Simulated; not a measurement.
# MgSe (001) on Rh(100): work function and capacitance, part 2 of 2

Aim: how a film of MgSe (001) changes the work function of Rh(100), and how thick it looks to a field.

Plane-wave DFT, PBE-D3(BJ), built-in PAW.

So far, work function, upper face (eV): step 2 (the bare metal) 5.08; step 3 (10 atoms, units 1) 3.81; step 6 (12 atoms, units 2) 3.94.

### Step 9. Response with the atoms held, 12 atoms, units 2

This step: plane-wave DFT, PBE-D3(BJ), built-in PAW; a film on a metal in a field, atoms held.

The two fields give this film's response with the atoms held: the electronic part.

This step gave:

- equivalent conductor thickness p/(ε₀AE): 13.57 Å
- distance between the outer atoms: 10.98 Å
- vacuum-equivalent thickness: -0.9270 Å
- film thickness: 5.345 Å

Local field over the applied field, running mean. From the potentials at -0.1 and 0.1 V/Å; running mean over 1.876 and then 2.73 Å. Table of local field over applied field by z:

| z (Å) | local field over applied field |
| --- | --- |
| 4.5 | 0.991 |
| 5.0 | 0.976 |
| 5.5 | 0.944 |
| 6.0 | 0.880 |
| 6.5 | 0.773 |
| 7.0 | 0.628 |
| 7.5 | 0.461 |
| 8.0 | 0.297 |
| 8.5 | 0.160 |
| 9.0 | 0.0654 |
| 9.5 | 0.0145 |
| 10.0 | -0.00274 |
| 10.5 | -0.00222 |
| 11.0 | 3.2e-4 |
| 11.5 | 6.7e-4 |
| 12.0 | -1.0e-4 |
| 12.5 | -7.6e-4 |
| 13.0 | -9.4e-4 |
| 13.5 | 8.9e-4 |
| 14.0 | 0.00597 |
| 14.5 | 0.0144 |
| 15.0 | 0.0257 |
| 15.5 | 0.0376 |
| 16.0 | 0.0505 |
| 16.5 | 0.0646 |
| 17.0 | 0.0789 |
| 17.5 | 0.0903 |
| 18.0 | 0.0969 |
| 18.5 | 0.0997 |
| 19.0 | 0.106 |
| 19.5 | 0.131 |
| 20.0 | 0.189 |
| 20.5 | 0.287 |
| 21.0 | 0.421 |
| 21.5 | 0.573 |
| 22.0 | 0.718 |
| 22.5 | 0.836 |
| 23.0 | 0.918 |
| 23.5 | 0.963 |
| 24.0 | 0.985 |
| 24.5 | 0.994 |

Electrons, planar mean, per unit field. Table of induced electron density by z:

| z (Å) | induced electron density (e/Å³ per V/Å) |
| --- | --- |
| 4.5 | 2.3e-5 |
| 5.0 | 6.4e-5 |
| 5.5 | 1.7e-4 |
| 6.0 | 4.1e-4 |
| 6.5 | 9.6e-4 |
| 7.0 | 0.00206 |
| 7.5 | 0.00362 |
| 8.0 | 0.00405 |
| 8.5 | -6.1e-6 |
| 9.0 | 5.8e-4 |
| 9.5 | -2.2e-4 |
| 10.0 | -1.8e-4 |
| 10.5 | 1.0e-4 |
| 11.0 | 1.5e-4 |
| 11.5 | -5.7e-5 |
| 12.0 | -5.4e-5 |
| 12.5 | -2.9e-6 |
| 13.0 | 1.8e-5 |
| 13.5 | 2.4e-5 |
| 14.0 | -6.2e-5 |
| 14.5 | 1.8e-4 |
| 15.0 | -4.2e-4 |
| 15.5 | -4.8e-4 |
| 16.0 | 1.6e-5 |
| 16.5 | 6.1e-5 |
| 17.0 | 2.3e-4 |
| 17.5 | -5.3e-4 |
| 18.0 | -7.6e-4 |
| 18.5 | 1.7e-4 |
| 19.0 | 8.5e-4 |
| 19.5 | 2.3e-4 |
| 20.0 | -1.9e-4 |
| 20.5 | -0.00153 |
| 21.0 | -0.00344 |
| 21.5 | -0.00282 |
| 22.0 | -0.00148 |
| 22.5 | -6.5e-4 |
| 23.0 | -2.6e-4 |
| 23.5 | -1.0e-4 |
| 24.0 | -3.6e-5 |
| 24.5 | -1.2e-5 |

By hand: between -0.1 and 0.1 V/Å the dipole changes by 0.2235 e·Å, a slope of 1.118 e·Å²/V. A perfect conductor of thickness t has p = ε₀AEt, so t = 180.95 × 1.118 / 14.906 = 13.57 Å (e/ε₀ = 180.95 V·Å, A in Å²).

From the metal's top layer to the film's top atom it is 5.3 Å, gap included. Seen from far outside, the potential is that of a bare conductor whose surface lies 0.93 Å over the top atom: the vacuum-equivalent thickness, -0.93 Å.

### Step 10. Film on the metal, relaxed, 14 atoms, units 3

This step: plane-wave DFT, PBE-D3(BJ), built-in PAW.

System of this step: 3 units of MgSe (001) on Rh(100). The cell holds 14 atoms: 8 Rh, 3 Mg and 3 Se. Its edges and angles: a = 3.861 Å, b = 3.861 Å, c = 31.839 Å, α = 90.0°, β = 90.0°, γ = 90.0°. Regions: metal, 8 atoms (8 Rh); film, 6 atoms (3 Mg and 3 Se). Vacuum lies along c.

input.yaml

```yaml
crystal:
  lattice:
    - [3.86080303, 0.0, 0.0]
    - [0.0, 3.86080303, 0.0]
    - [0.0, 0.0, 31.839071636]
  atoms:
    - { symbol: Rh, position: [0.0, 0.5, 0.2826715585] }
    - { symbol: Rh, position: [0.5, 0.0, 0.2826715585] }
    - { symbol: Rh, position: [0.0, 0.0, 0.3415936244] }
    - { symbol: Rh, position: [0.5, 0.5, 0.3415936244] }
    - { symbol: Rh, position: [0.0, 0.5, 0.4005156904] }
    - { symbol: Rh, position: [0.5, 0.0, 0.4005156904] }
    - { symbol: Rh, position: [0.0, 0.0, 0.4594377563] }
    - { symbol: Rh, position: [0.5, 0.5, 0.4594377563] }
    - { symbol: Mg, position: [0.5, 0.5, 0.5458410294] }
    - { symbol: Se, position: [0.0, 0.0, 0.5458410294] }
    - { symbol: Mg, position: [0.0, 0.0, 0.6315847354] }
    - { symbol: Se, position: [0.5, 0.5, 0.6315847354] }
    - { symbol: Mg, position: [0.5, 0.5, 0.7173284415] }
    - { symbol: Se, position: [0.0, 0.0, 0.7173284415] }
kpoints:
  mp_grid: { grid: [10, 10, 1] }
hamiltonian:
  xc: pbe
  dispersion: d3bj
scf:
  occupations: { method: fermi_dirac, width: 0.1 }
  convergence: { dr2_threshold: 1.0e-09 }
efield:
  axis: 3
  dipole_correction: true
  ramp_position: 0.97
  ramp_width: 0.06
relax:
  f_tol: 0.01
  max_steps: 90
  constraints: [{ sites: [0, 1, 2, 3] }]
output:
  write_potential: true
  write_density: true
  volumetric_format: npy
```

On the command line:

```bash
dft run input.yaml --threads 4 --pin off --max-ram 12288MiB --backend cpu --events-out ev --progress --plain --runs-dir out
```

Run time: 3.7 min. Hardware: 4 threads of Arm Neoverse V1, shared host; peak memory 2 GiB.

Step by step:

| step | energy less that of the first step (eV) | largest force component (eV/Å) |
| --- | --- | --- |
| 1 | 0.0000 | 0.8719 |
| 2 | -0.2521 | 0.2610 |
| 3 | -0.2983 | 0.0610 |
| 4 | -0.2991 | 0.0113 |
| 5 | -0.2991 | 0.0014 |

The run keeps the 8 symmetry operations that it works with, so distortions that break them were not tested.

The atoms that moved most (Å):

| atom | dx | dy | dz | length |
| --- | --- | --- | --- | --- |
| Mg13 | 0.000 | 0.000 | -0.401 | 0.401 |
| Se12 | 0.000 | 0.000 | -0.277 | 0.277 |
| Mg9 | 0.000 | 0.000 | -0.256 | 0.256 |
| Se10 | 0.000 | 0.000 | -0.219 | 0.219 |
| Se14 | 0.000 | 0.000 | -0.130 | 0.130 |
| Mg11 | 0.000 | 0.000 | -0.127 | 0.127 |
| Rh8 | 0.000 | 0.000 | -0.120 | 0.120 |
| Rh7 | 0.000 | 0.000 | 0.038 | 0.038 |

The relaxation took 5 steps and lowered the energy by 0.30 eV; the largest force on the free atoms ends at 0.0014 eV/Å.

The work function is now 3.83 eV, -1.24 eV from the bare metal.

### Step 11. Atoms held, 14 atoms, units 3, field 0.1 V/Å

input.yaml

```yaml
crystal:
  lattice:
    - [3.86080303, 0.0, 0.0]
    - [0.0, 3.86080303, 0.0]
    - [0.0, 0.0, 31.839071636]
  atoms:
    - { symbol: Rh, position: [0.0, 0.5, 0.2826715585] }
    - { symbol: Rh, position: [0.5, 0.0, 0.2826715585] }
    - { symbol: Rh, position: [0.0, 0.0, 0.3415936244] }
    - { symbol: Rh, position: [0.5, 0.5, 0.3415936244] }
    - { symbol: Rh, position: [0.0, 0.5, 0.400880892] }
    - { symbol: Rh, position: [0.5, 0.0, 0.400880892] }
    - { symbol: Rh, position: [0.0, 0.0, 0.4606351754] }
    - { symbol: Rh, position: [0.5, 0.5, 0.4556544936] }
    - { symbol: Mg, position: [0.5, 0.5, 0.5377911522] }
    - { symbol: Se, position: [0.0, 0.0, 0.5389696653] }
    - { symbol: Mg, position: [0.0, 0.0, 0.6275847479] }
    - { symbol: Se, position: [0.5, 0.5, 0.6228900708] }
    - { symbol: Mg, position: [0.5, 0.5, 0.704740223] }
    - { symbol: Se, position: [0.0, 0.0, 0.7132535608] }
kpoints:
  mp_grid: { grid: [10, 10, 1] }
hamiltonian:
  xc: pbe
  dispersion: d3bj
scf:
  occupations: { method: fermi_dirac, width: 0.1 }
  convergence: { dr2_threshold: 1.0e-10 }
efield:
  axis: 3
  dipole_correction: true
  ramp_position: 0.9614
  ramp_width: 0.0663
  amplitude: 0.1
output:
  write_potential: true
  write_density: true
  volumetric_format: npy
```

The job ended after 79 s (4 threads; peak memory 2.3 GiB; 5.2 min of CPU time).

The dipole is 0.233 e·Å.

### Step 12. Single point, 14 atoms, units 3, field -0.1 V/Å

input.yaml, as its differences from that of step 11:

```diff
@@ -33,3 +33,3 @@
   ramp_width: 0.0663
-  amplitude: 0.1
+  amplitude: -0.1
 output:
```

Elapsed: 82 s, on 4 threads; peak memory 2.3 GiB; 5.3 min of CPU time.

The dipole is -0.0288 e·Å.

### Step 13. Response with the atoms held, 14 atoms, units 3

This step: plane-wave DFT, PBE-D3(BJ), built-in PAW; a film on a metal in a field, atoms held.

Numbers from this step:

```
equivalent conductor thickness p/(ε₀AE) : 15.88 Å
distance between the outer atoms        : 13.71 Å
vacuum-equivalent thickness             : -0.5105 Å
film thickness                          : 8.043 Å
```

Local field over the applied field, running mean. From the potentials at -0.1 and 0.1 V/Å; running mean over 1.876 and then 2.73 Å. Local field over applied field against z:

z (Å), local field over applied field and a bar from the least value:
```
        5      0.976 ##############################
        6      0.880 ###########################
        7      0.628 ###################
        8      0.297 #########
        9      0.065 ##
       10     -0.003 
       11      0.000 
       12      0.000 
       13     -0.001 
       14      0.006 
       15      0.026 #
       16      0.050 ##
       17      0.081 ###
       18      0.111 ###
       19      0.127 ####
       20      0.133 ####
       21      0.129 ####
       22      0.135 ####
       23      0.247 ########
       24      0.507 ###############
       25      0.789 ########################
       26      0.948 #############################
       27      0.992 ##############################
```

Electrons, planar mean, per unit field. Table of induced electron density by z:

| z (Å) | induced electron density (e/Å³ per V/Å) |
| --- | --- |
| 4.5 | 2.3e-5 |
| 5.0 | 6.4e-5 |
| 5.5 | 1.7e-4 |
| 6.0 | 4.1e-4 |
| 6.5 | 9.6e-4 |
| 7.0 | 0.00207 |
| 7.5 | 0.00363 |
| 8.0 | 0.00400 |
| 8.5 | -3.1e-5 |
| 9.0 | 6.8e-4 |
| 9.5 | -2.4e-4 |
| 10.0 | -1.8e-4 |
| 10.5 | 1.1e-4 |
| 11.0 | 1.5e-4 |
| 11.5 | -5.4e-5 |
| 12.0 | -6.6e-5 |
| 12.5 | 6.1e-6 |
| 13.0 | 1.5e-5 |
| 13.5 | 2.0e-5 |
| 14.0 | -8.7e-5 |
| 14.5 | 2.0e-4 |
| 15.0 | -4.8e-4 |
| 15.5 | -4.6e-4 |
| 16.0 | 8.3e-5 |
| 16.5 | 5.9e-5 |
| 17.0 | 1.4e-4 |
| 17.5 | -5.2e-4 |
| 18.0 | -8.7e-4 |
| 18.5 | -6.3e-5 |
| 19.0 | 6.4e-4 |
| 19.5 | 4.7e-4 |
| 20.0 | -3.0e-4 |
| 20.5 | -7.1e-4 |
| 21.0 | -2.8e-4 |
| 21.5 | 7.2e-4 |
| 22.0 | 6.7e-4 |
| 22.5 | 1.8e-4 |
| 23.0 | -6.6e-4 |
| 23.5 | -0.00282 |
| 24.0 | -0.00338 |
| 24.5 | -0.00204 |
| 25.0 | -9.4e-4 |
| 25.5 | -3.8e-4 |
| 26.0 | -1.5e-4 |
| 26.5 | -5.3e-5 |
| 27.0 | -1.8e-5 |
| 27.5 | -6.1e-6 |

From the metal's top layer to the film's top atom it is 8.0 Å, gap included. Seen from far outside, the potential is that of a bare conductor whose surface lies 0.51 Å over the top atom: the vacuum-equivalent thickness, -0.51 Å.

### Step 14. Film on the metal, relaxed, 18 atoms, units 5

This step: plane-wave DFT, PBE-D3(BJ), built-in PAW.

System of this step: 5 units of MgSe (001) on Rh(100). The cell holds 18 atoms: 8 Rh, 5 Mg and 5 Se. Its edges and angles: a = 3.861 Å, b = 3.861 Å, c = 37.299 Å, α = 90.0°, β = 90.0°, γ = 90.0°. Regions: metal, 8 atoms (8 Rh); film, 10 atoms (5 Mg and 5 Se). Vacuum lies along c.

input.yaml

```yaml
crystal:
  lattice:
    - [3.86080303, 0.0, 0.0]
    - [0.0, 3.86080303, 0.0]
    - [0.0, 0.0, 37.299071636]
  atoms:
    - { symbol: Rh, position: [0.0, 0.5, 0.2412928688] }
    - { symbol: Rh, position: [0.5, 0.0, 0.2412928688] }
    - { symbol: Rh, position: [0.0, 0.0, 0.291589667] }
    - { symbol: Rh, position: [0.5, 0.5, 0.291589667] }
    - { symbol: Rh, position: [0.0, 0.5, 0.3418864652] }
    - { symbol: Rh, position: [0.5, 0.0, 0.3418864652] }
    - { symbol: Rh, position: [0.0, 0.0, 0.3921832634] }
    - { symbol: Rh, position: [0.5, 0.5, 0.3921832634] }
    - { symbol: Mg, position: [0.5, 0.5, 0.4659384503] }
    - { symbol: Se, position: [0.0, 0.0, 0.4659384503] }
    - { symbol: Mg, position: [0.0, 0.0, 0.5391306205] }
    - { symbol: Se, position: [0.5, 0.5, 0.5391306205] }
    - { symbol: Mg, position: [0.5, 0.5, 0.6123227907] }
    - { symbol: Se, position: [0.0, 0.0, 0.6123227907] }
    - { symbol: Mg, position: [0.0, 0.0, 0.6855149609] }
    - { symbol: Se, position: [0.5, 0.5, 0.6855149609] }
    - { symbol: Mg, position: [0.5, 0.5, 0.7587071312] }
    - { symbol: Se, position: [0.0, 0.0, 0.7587071312] }
kpoints:
  mp_grid: { grid: [10, 10, 1] }
hamiltonian:
  xc: pbe
  dispersion: d3bj
scf:
  occupations: { method: fermi_dirac, width: 0.1 }
  convergence: { dr2_threshold: 1.0e-09 }
efield:
  axis: 3
  dipole_correction: true
  ramp_position: 0.97
  ramp_width: 0.06
relax:
  f_tol: 0.01
  max_steps: 90
  constraints: [{ sites: [0, 1, 2, 3] }]
output:
  write_potential: true
  write_density: true
  volumetric_format: npy
```

Wall time 7.3 min (4 threads); peak memory 2.6 GiB; 28 min of CPU time.

Step by step:

| step | energy less that of the first step (eV) | largest force component (eV/Å) |
| --- | --- | --- |
| 1 | 0.0000 | 0.8694 |
| 2 | -0.2426 | 0.2192 |
| 3 | -0.2913 | 0.0746 |
| 4 | -0.2981 | 0.0283 |
| 5 | -0.2982 | 0.0061 |

The run keeps the 8 symmetry operations that it works with, so distortions that break them were not tested.

The atoms that moved most (Å):

| atom | dx | dy | dz | length |
| --- | --- | --- | --- | --- |
| Mg17 | 0.000 | 0.000 | -0.457 | 0.457 |
| Se16 | 0.000 | 0.000 | -0.330 | 0.330 |
| Mg13 | 0.000 | 0.000 | -0.300 | 0.300 |
| Se12 | 0.000 | 0.000 | -0.253 | 0.253 |
| Se14 | 0.000 | 0.000 | -0.242 | 0.242 |
| Se10 | 0.000 | 0.000 | -0.237 | 0.237 |
| Mg9 | 0.000 | 0.000 | -0.233 | 0.233 |
| Mg11 | 0.000 | 0.000 | -0.214 | 0.214 |

Running mean over 1.876 and then 2.73 Å of the planar mean; the ramp of the sawtooth is left out. The electron's electrostatic potential energy less the Fermi level by z:

| z (Å) | electron's electrostatic potential energy less the Fermi level (eV) |
| --- | --- |
| 4 | 5.07 |
| 5 | 5.05 |
| 6 | 4.83 |
| 7 | 2.32 |
| 8 | -3.60 |
| 9 | -9.58 |
| 10 | -12.4 |
| 11 | -12.7 |
| 12 | -12.9 |
| 13 | -13.0 |
| 14 | -12.3 |
| 15 | -8.88 |
| 16 | -6.08 |
| 17 | -4.19 |
| 18 | -3.95 |
| 19 | -4.07 |
| 20 | -4.18 |
| 21 | -4.27 |
| 22 | -4.20 |
| 23 | -4.08 |
| 24 | -4.06 |
| 25 | -4.17 |
| 26 | -4.43 |
| 27 | -4.43 |
| 28 | -3.83 |
| 29 | -1.42 |
| 30 | 2.07 |
| 31 | 3.64 |
| 32 | 3.83 |
| 33 | 3.85 |

The relaxation took 5 steps and lowered the energy by 0.30 eV; the largest force on the free atoms ends at 0.0061 eV/Å.

By hand: a sheet of dipoles makes a step −p/(ε₀A) in the electron's potential. With e/ε₀ = 180.95 V·Å, p = 0.1009 e·Å and A = 14.91 Å², that is −180.95 × (0.1009) / 14.91 = -1.224 eV, and the two vacuum levels of the run differ by -1.224 eV.

The work function is now 3.85 eV, -1.23 eV from the bare metal.

### Step 15. Atoms held, 18 atoms, units 5, field 0.1 V/Å

input.yaml

```yaml
crystal:
  lattice:
    - [3.86080303, 0.0, 0.0]
    - [0.0, 3.86080303, 0.0]
    - [0.0, 0.0, 37.299071636]
  atoms:
    - { symbol: Rh, position: [0.0, 0.5, 0.2412928688] }
    - { symbol: Rh, position: [0.5, 0.0, 0.2412928688] }
    - { symbol: Rh, position: [0.0, 0.0, 0.291589667] }
    - { symbol: Rh, position: [0.5, 0.5, 0.291589667] }
    - { symbol: Rh, position: [0.0, 0.5, 0.3421800205] }
    - { symbol: Rh, position: [0.5, 0.0, 0.3421800205] }
    - { symbol: Rh, position: [0.0, 0.0, 0.3929717901] }
    - { symbol: Rh, position: [0.5, 0.5, 0.3890804154] }
    - { symbol: Mg, position: [0.5, 0.5, 0.4596876703] }
    - { symbol: Se, position: [0.0, 0.0, 0.4595950563] }
    - { symbol: Mg, position: [0.0, 0.0, 0.5333928412] }
    - { symbol: Se, position: [0.5, 0.5, 0.5323588147] }
    - { symbol: Mg, position: [0.5, 0.5, 0.6042696464] }
    - { symbol: Se, position: [0.0, 0.0, 0.605846989] }
    - { symbol: Mg, position: [0.0, 0.0, 0.6801352625] }
    - { symbol: Se, position: [0.5, 0.5, 0.6766593877] }
    - { symbol: Mg, position: [0.5, 0.5, 0.7464455088] }
    - { symbol: Se, position: [0.0, 0.0, 0.7534830733] }
kpoints:
  mp_grid: { grid: [10, 10, 1] }
hamiltonian:
  xc: pbe
  dispersion: d3bj
scf:
  occupations: { method: fermi_dirac, width: 0.1 }
  convergence: { dr2_threshold: 1.0e-10 }
efield:
  axis: 3
  dipole_correction: true
  ramp_position: 0.97
  ramp_width: 0.06
  amplitude: 0.1
output:
  write_potential: true
  write_density: true
  volumetric_format: npy
```

Run time: 2.3 min. Hardware: 4 threads; peak memory 3.1 GiB; 9.1 min of CPU time.

The dipole is 0.270 e·Å.

### Step 16. Atoms held, 18 atoms, units 5, field -0.1 V/Å

input.yaml, as its differences from that of step 15:

```diff
@@ -37,3 +37,3 @@
   ramp_width: 0.06
-  amplitude: 0.1
+  amplitude: -0.1
 output:
```

The job ended after 2.4 min (4 threads; peak memory 3.1 GiB; 9.4 min of CPU time).

The dipole is -0.0684 e·Å.

### Step 17. Work function against thickness

This step: plane-wave DFT, PBE-D3(BJ), built-in PAW; work function against the film's thickness.

The runs are now put side by side.

The work function, upper face by units of the film:

| units of the film | work function, upper face (eV) |
| --- | --- |
| 0.00 | 5.08 |
| 1.00 | 3.81 |
| 2.00 | 3.94 |
| 3.00 | 3.83 |
| 5.00 | 3.85 |

The dipole along the normal by units of the film:

| units of the film | dipole along the normal (e·Å) |
| --- | --- |
| 0.00 | -4.5e-4 |
| 1.00 | 0.103 |
| 2.00 | 0.0936 |
| 3.00 | 0.102 |
| 5.00 | 0.101 |

### Step 18. Varying the input

This step: plane-wave DFT, PBE-D3(BJ), built-in PAW.

System of this step: 1 unit of MgSe (001) on Rh(100). The cell holds 10 atoms: 8 Rh, 1 Mg and 1 Se. Cell: a = 3.861 Å, b = 3.861 Å, c = 26.379 Å, α = 90.0°, β = 90.0°, γ = 90.0°. Regions: metal, 8 atoms (8 Rh); film, 2 atoms (1 Mg and 1 Se). Vacuum lies along c.

An input spoilt on purpose, to show how the run answers: it repeats the earlier run at 0.1 V/Å, 1 unit with efield.ramp_position from 0.9529 to 0.46, and scf.max_iter set to 75.

input.yaml

```yaml
crystal:
  lattice:
    - [3.86080303, 0.0, 0.0]
    - [0.0, 3.86080303, 0.0]
    - [0.0, 0.0, 26.379071636]
  atoms:
    - { symbol: Rh, position: [0.0, 0.5, 0.341179558] }
    - { symbol: Rh, position: [0.5, 0.0, 0.341179558] }
    - { symbol: Rh, position: [0.0, 0.0, 0.4122974466] }
    - { symbol: Rh, position: [0.5, 0.5, 0.4122974466] }
    - { symbol: Rh, position: [0.0, 0.5, 0.4839162803] }
    - { symbol: Rh, position: [0.5, 0.0, 0.4839162803] }
    - { symbol: Rh, position: [0.0, 0.0, 0.5578196931] }
    - { symbol: Rh, position: [0.5, 0.5, 0.5491834183] }
    - { symbol: Mg, position: [0.5, 0.5, 0.645369766] }
    - { symbol: Se, position: [0.0, 0.0, 0.6534322235] }
kpoints:
  mp_grid: { grid: [10, 10, 1] }
hamiltonian:
  xc: pbe
  dispersion: d3bj
scf:
  occupations: { method: fermi_dirac, width: 0.1 }
  convergence: { dr2_threshold: 1.0e-10 }
  max_iter: 75
efield:
  axis: 3
  dipole_correction: true
  ramp_position: 0.46
  ramp_width: 0.0804
  amplitude: 0.1
output:
  write_potential: true
  write_density: true
  volumetric_format: npy
```

Wall time 0.27 s (4 threads); peak memory 0.55 GiB.

The program refused the input before any cycle.

The program's message: “Error: efield: ion 4 (Rh) at fractional coordinate 0.4839 along the field axis lies inside the sawtooth ramp with 2 of the planes that the density is read on at each end, [0.4489, 0.5515] — the ramp m …”

The fault put into the input: the ramp among the atoms.

### Step 19. The same run with other settings

Another changed input: it repeats the earlier run at 0.1 V/Å, 1 unit with basis.ecutwfc to 250 eV.

input.yaml, as its differences from that of step 18:

```diff
@@ -24,3 +24,2 @@
   convergence: { dr2_threshold: 1.0e-10 }
-  max_iter: 75
 efield:
@@ -28,3 +27,3 @@
   dipole_correction: true
-  ramp_position: 0.46
+  ramp_position: 0.9529
   ramp_width: 0.0804
@@ -35 +34,3 @@
   volumetric_format: npy
+basis:
+  ecutwfc: "250 eV"
```

Elapsed: 20 s, on 4 threads; peak memory 0.83 GiB; 78 s of CPU time.

| quantity | this run | earlier run | difference |
| --- | --- | --- | --- |
| dipole along the normal (e·Å) | 0.1947 | 0.1954 | -6.3e-4 |

The dipole moves by under 0.5 % or 5e-5 e·Å.

With this change the program also warns of density in the ramp of the sawtooth; these numbers are not the system's.

### Step 20. Outcome

| Item | Value |
| --- | --- |
| work function of the strained metal | 5.08 eV |
| work function with 1 unit | 3.81 eV |
| work function with 2 units | 3.94 eV |
| work function with 3 units | 3.83 eV |
| work function with 5 units | 3.85 eV |
| vacuum-equivalent thickness, 3 units, atoms held | -0.510 Å |

What this shows: The thickest film changes the work function by -1.23 eV, to 3.85 eV; no ε of the film was obtained. The change is set by the first layers and then levels off. A fall is what compression of the metal's electron tail, or electrons passing from film to metal, would give. In some field runs the program warns of electrons in the vacuum, so the response of those films is left out. Film thickness counts from the metal's top layer to the film's top atom, and the fit includes the thinnest film, which has no interior. The metal is strained by 1.6 % against its tabulated lattice to fit the film, and one registry was run.

[Logs are printed without paths, hosts, clocks, repeated set-up lines and the standing remarks that a program may print on its own settings, such as how far it seeks lower states.]

[Hosts, paths, dates, database ids (printed as entryN), source tags and the programs' standing remarks are cut or masked in the printed files.]

[Maps of the electrostatic potential energy from the program leave out the sawtooth potential of an applied field or a dipole correction, so their vacuum need not be flat; planar profiles and work functions include it.]
